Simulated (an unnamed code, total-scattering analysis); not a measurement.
# Reading the total scattering of a disordered sample

The sample: aqueous LiCl (28 H2O, 4 Li+ and 4 Cl-; O 30.4, H 60.9, Li 4.3, Cl 4.3 atom %) at 380 K, fixed volume (mean pressure 0.4 GPa), ρ₀ = 0.0945 Å⁻³. The data come from ab initio molecular dynamics with the unnamed code (revPBE-D3(BJ), plane waves, PAW default files, Langevin thermostat, no spin, fixed volume, H with the mass of D). The average runs over 0.94 ps of 92 atoms, so shells between rare elements are rough. Mean temperature 379 K, largest m.s.d. 1.24 Å², energy drift -2 meV an atom (last third less first, no steady trend), Langevin friction 10 ps⁻¹; the first quarter of the run is discarded. Preparation: last frame of a classical run of this cell, a melt at this density, then 0.7 ps at 380 K with a cheaper basis and a friction of 10 ps⁻¹ (mean temperature of the first stage 372 K), too short to forget the start in full. So short a stretch relaxes bonds and nearest shells but still remembers its start. It is a liquid as far as so short a run tells.

S(Q) is the Faber–Ziman total, Σ ci cj fi fj (Sij − 1)/⟨f⟩² + 1. Below 4 Å⁻¹ the partials are summed on the cell's own reciprocal vectors (from 0.63 Å⁻¹) and folded with a Gaussian of σ = 0.14 Å⁻¹; above it they are transforms of g(r) out to 6.7 Å, tapered over the last 40 %. The fold lowers sharp peaks, and with so few vectors their positions are good to about 0.1 Å⁻¹. X-rays take neutral-atom form factors, neutrons coherent lengths (O 5.8037, H 6.6681, Li -1.93, Cl 9.5792 fm). Hydrogen is taken as deuterium. Absorption by Li is ignored. G(r) = 4πrρ₀[g(r) − 1] carries the resolution of a Lorch-windowed transform up to 20 Å⁻¹. The patterns are simulated, not measured. The cell is small: beyond half the box only the part of each shell inside it is counted, and low-Q values rest on few vectors.

```tsv
Q (Å⁻¹)	X-ray	neutron
0.6	-1.07	0.06
0.9	-0.97	0.12
1.2	-0.73	0.36
1.5	-0.30	0.61
1.8	1.02	1.74
2.1	2.04	2.07
2.4	1.94	1.63
2.7	1.18	0.90
3.0	1.08	0.77
3.3	0.59	0.81
3.6	0.55	0.83
3.9	0.92	0.90
4.2	1.20	0.90
4.5	1.30	0.83
4.8	1.12	0.76
5.1	0.87	0.74
5.4	0.73	0.80
5.7	0.77	0.89
6.0	0.92	0.97
6.3	1.09	1.02
6.6	1.17	1.05
6.9	1.11	1.04
7.2	0.98	1.04
7.5	0.92	1.06
7.8	0.97	1.11
8.1	1.05	1.16
8.4	1.06	1.18
8.7	1.01	1.16
9.0	0.97	1.12
9.3	0.96	1.07
9.6	0.98	1.02
9.9	1.01	0.97
10.2	1.04	0.92
10.5	1.04	0.88
10.8	1.00	0.86
11.1	0.97	0.86
11.4	0.97	0.87
11.7	0.99	0.90
12.0	1.00	0.94
```

G(r):

```csv
r (Å),X-ray,neutron
0.6,-0.34,-0.77
0.7,-0.29,-0.93
0.8,-0.21,0.27
0.9,-0.15,2.52
1.0,-0.21,3.33
1.1,-0.41,1.62
1.2,-0.72,-0.76
1.3,-1.02,-1.58
1.4,-1.28,-0.91
1.5,-1.48,-0.22
1.6,-1.60,-0.23
1.7,-1.59,-0.73
1.8,-1.43,-1.25
1.9,-1.26,-1.40
2.0,-1.27,-1.19
2.1,-1.49,-0.94
2.2,-1.82,-0.80
2.3,-2.11,-0.80
2.4,-2.25,-0.96
2.5,-2.09,-1.18
2.6,-1.56,-1.26
2.7,-0.92,-1.17
2.8,-0.24,-0.93
2.9,0.69,-0.52
3.0,1.95,0.03
3.1,2.96,0.57
3.2,3.08,0.95
3.3,2.40,1.12
3.4,1.46,1.12
3.5,0.69,1.06
3.6,0.24,0.99
3.7,0.10,0.93
3.8,0.24,0.88
3.9,0.40,0.84
4.0,0.37,0.72
4.1,0.24,0.53
4.2,0.11,0.34
4.3,0.00,0.19
4.4,-0.11,0.05
4.5,-0.16,-0.06
4.6,-0.11,-0.14
4.7,-0.04,-0.18
4.8,0.01,-0.23
4.9,0.03,-0.31
5.0,-0.06,-0.41
5.1,-0.28,-0.50
5.2,-0.50,-0.51
5.3,-0.53,-0.45
5.4,-0.31,-0.35
5.5,-0.03,-0.25
5.6,0.13,-0.14
5.7,0.16,-0.06
5.8,0.13,0.03
5.9,0.13,0.14
6.0,0.21,0.26
```

Q: Assign the low-r maxima. Which coordination numbers can be read off, and what are they?

Each pair enters with the weight ci cj fi fj (2 − δij)/⟨f⟩², taking f = Z for X-rays at Q = 0: H–H 0.02 / 0.43; O–O 0.39 / 0.08; O–H 0.19 / 0.38; O–Cl 0.24 / 0.04; H–Cl 0.06 / 0.09; O–Li 0.04 / -0.01; Cl–Cl 0.04 / 0.00; H–Li 0.01 / -0.02 (X-ray / neutron).

| radiation | maximum (Å) | G (Å⁻²) | pairs that make it (share of the curvature of G, each pair at the same resolution) |
| --- | --- | --- | --- |
| X-ray | 1.95 | -1.23 | O–Li 98 % |
| X-ray | 3.16 | 3.16 | O–Cl 88 % |
| X-ray | 3.94 | 0.41 | O–Cl 73 %, O–O 15 % |
| neutron | 0.98 | 3.43 | O–H 100 % |
| neutron | 1.55 | -0.13 | H–H 99 % |
| neutron | 2.25 | -0.78 | H–Cl 45 %, H–H 38 % |
| neutron | 3.35 | 1.13 | O–H 87 %, H–Cl 11 % |

The first neutron peak is mostly one pair, so its area estimates the neighbours: ∫ r [G + 4πρ₀r] dr from 0.53 to 1.26 Å is 1.25, and times c(H)/weight = 0.609/0.378 gives 2.0 H around each O; the count from the coordinates is 2.00.

From the coordinates:

| pair | first peak (Å) | g there | first minimum (Å) | g there | neighbours | kind |
| --- | --- | --- | --- | --- | --- | --- |
| O–H | 0.98 | 30.5 | 1.26 | 0.00 | 2.0 H per O, 1.0 O per H | within molecules |
| H–H | 1.55 | 3.4 | 1.84 | 0.14 | 1.0 | within molecules |
| O–Li | 1.96 | 9.5 | 2.68 | 0.10 | 0.6 Li per O, 3.9 O per Li | between molecules |
| H–Cl | 2.15 | 2.8 | 2.78 | 0.48 | 0.4 Cl per H, 5.1 H per Cl | between molecules |
| H–Li | 2.62 | 3.6 | 3.20 | 0.51 | 0.6 Li per H, 9.0 H per Li | between molecules |
| O–O | 2.84 | 1.9 | 3.69 | 1.07 | 5.6 | between molecules |
| O–Cl | 3.14 | 3.4 | 3.72 | 0.86 | 0.9 Cl per O, 6.5 O per Cl | between molecules |
| Li–Cl | 4.65 | 3.3 | 5.84 | 0.29 | 3.8 Cl per Li, 3.8 Li per Cl | between molecules |

Distances within molecules give the sharpest pair functions, and with hydrogen they rule the neutron S(Q) at high Q: O–H 0.98 Å and H–H 1.55 Å (first peaks only). Between molecules or ions, shells with a clear end include O–Li at 1.96 Å (0.6 Li per O, 3.9 O per Li). On the last frame 91 % of the H on O, N or F point at an acceptor of another molecule or at an anion within hydrogen-bond range (2.35 Å to O, N, F; 2.85 Å to Cl, Br, I).

Measured cost of this study's runs, whether or not they are used above (unnamed code, revPBE-D3(BJ), LiH14ClO7, 92 atoms, k-mesh 1×1×1), all on 4 threads of Intel Xeon 6975P-C (Granite Rapids), shared host:

| run | cutoff | wall time |
| --- | --- | --- |
| dynamics of 712 steps | 320 eV | 16 min |
| dynamics of 1248 steps | 420 eV | 39 min |

[Logs are printed without paths, hosts, clocks, repeated set-up lines and the standing remarks that a program may print on its own settings, such as how far it seeks lower states.]
